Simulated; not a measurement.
Computed results, one entry a study.

```cif
data_cu11au
_symmetry_space_group_name_H-M 'P 1'
_symmetry_Int_Tables_number 1
_cell_length_a 7.6580
_cell_length_b 2.5527
_cell_length_c 22.7790
_cell_angle_alpha 90.000
_cell_angle_beta 90.000
_cell_angle_gamma 90.000
_cell_volume 445.29
loop_
_atom_site_label
_atom_site_type_symbol
_atom_site_fract_x
_atom_site_fract_y
_atom_site_fract_z
_atom_site_occupancy
Cu1 Cu 0.16667 0.50000 0.37315 1
Cu2 Cu 0.50000 0.50000 0.37315 1
Cu3 Cu 0.83333 0.50000 0.37315 1
Cu4 Cu 0.00000 0.00000 0.45239 1
Cu5 Cu 0.33333 0.00000 0.45239 1
Cu6 Cu 0.66667 0.00000 0.45239 1
Cu7 Cu 0.16667 0.50000 0.53066 1
Cu8 Cu 0.49853 0.50000 0.53070 1
Cu9 Cu 0.83481 0.50000 0.53070 1
Cu10 Cu 0.00672 0.00000 0.60846 1
Cu11 Cu 0.32662 0.00000 0.60846 1
Au12 Au 0.66667 0.00000 0.62007 1
_calc_subject 'Simulated STM of Cu(100)-(3x1)-Au surface alloy'
_calc_method 'plane-wave DFT, PBE-D3(BJ), built-in PAW; Tersoff-Hamann images (and 3 further levels or steps)'
_calc_program 'unnamed code'
_calc_settings_of_one_run 'cutoff 420 eV, 8×24×1 k-mesh, Fermi-Dirac occupations, smearing width 0.05 eV, surface Cu(100)-(3x1)-Au surface alloy, biases (-0.2, -0.7, -1.5, 0.2, 0.7, 1.5) V, heights (3, 5) Å, PAW set soft 2'
_calc_cost '6 runs, 31 min in all on 4 threads of Arm Neoverse V1, shared host (the runs of this entry)'
_calc_notes 'The program’s warnings: xc potential rough in thin density. The in-plane cell was held at the value typed in, not relaxed. Spin-orbit coupling is left out, which matters for the bands of elements this heavy.'
_calc_work_function '4.79 eV'
_calc_filled_states_sample_bias_minus_0p2_v_setpoint_the_mean_density_at_3_a 'corrugation 0.30 Å, highest over Au'
_calc_filled_states_sample_bias_minus_0p2_v_setpoint_the_mean_density_at_5_a 'corrugation 0.17 Å, highest over Au'
_calc_filled_states_sample_bias_minus_0p7_v_setpoint_the_mean_density_at_3_a 'corrugation 0.32 Å, highest over Au'
_calc_filled_states_sample_bias_minus_0p7_v_setpoint_the_mean_density_at_5_a 'corrugation 0.19 Å, highest over Au'
_calc_filled_states_sample_bias_minus_1p5_v_setpoint_the_mean_density_at_3_a 'corrugation 0.31 Å, highest over Au'
_calc_filled_states_sample_bias_minus_1p5_v_setpoint_the_mean_density_at_5_a 'corrugation 0.18 Å, highest over Au'
_calc_empty_states_sample_bias_plus_0p2_v_setpoint_the_mean_density_at_3_a 'corrugation 0.31 Å, highest over Au'
_calc_empty_states_sample_bias_plus_0p2_v_setpoint_the_mean_density_at_5_a 'corrugation 0.20 Å, highest over Au'
_calc_empty_states_sample_bias_plus_0p7_v_setpoint_the_mean_density_at_3_a 'corrugation 0.34 Å, highest over Au'
_calc_empty_states_sample_bias_plus_0p7_v_setpoint_the_mean_density_at_5_a 'corrugation 0.24 Å, highest over Au'
_calc_empty_states_sample_bias_plus_1p5_v_setpoint_the_mean_density_at_3_a 'corrugation 0.35 Å, highest over Au'
_calc_empty_states_sample_bias_plus_1p5_v_setpoint_the_mean_density_at_5_a 'corrugation 0.25 Å, highest over Au'
```

[Logs are printed without paths, hosts, clocks, repeated set-up lines and the standing remarks that a program may print on its own settings, such as how far it seeks lower states.]

[Hosts, paths, dates, database ids (printed as entryN), source tags and the programs' standing remarks are cut or masked in the printed files.]
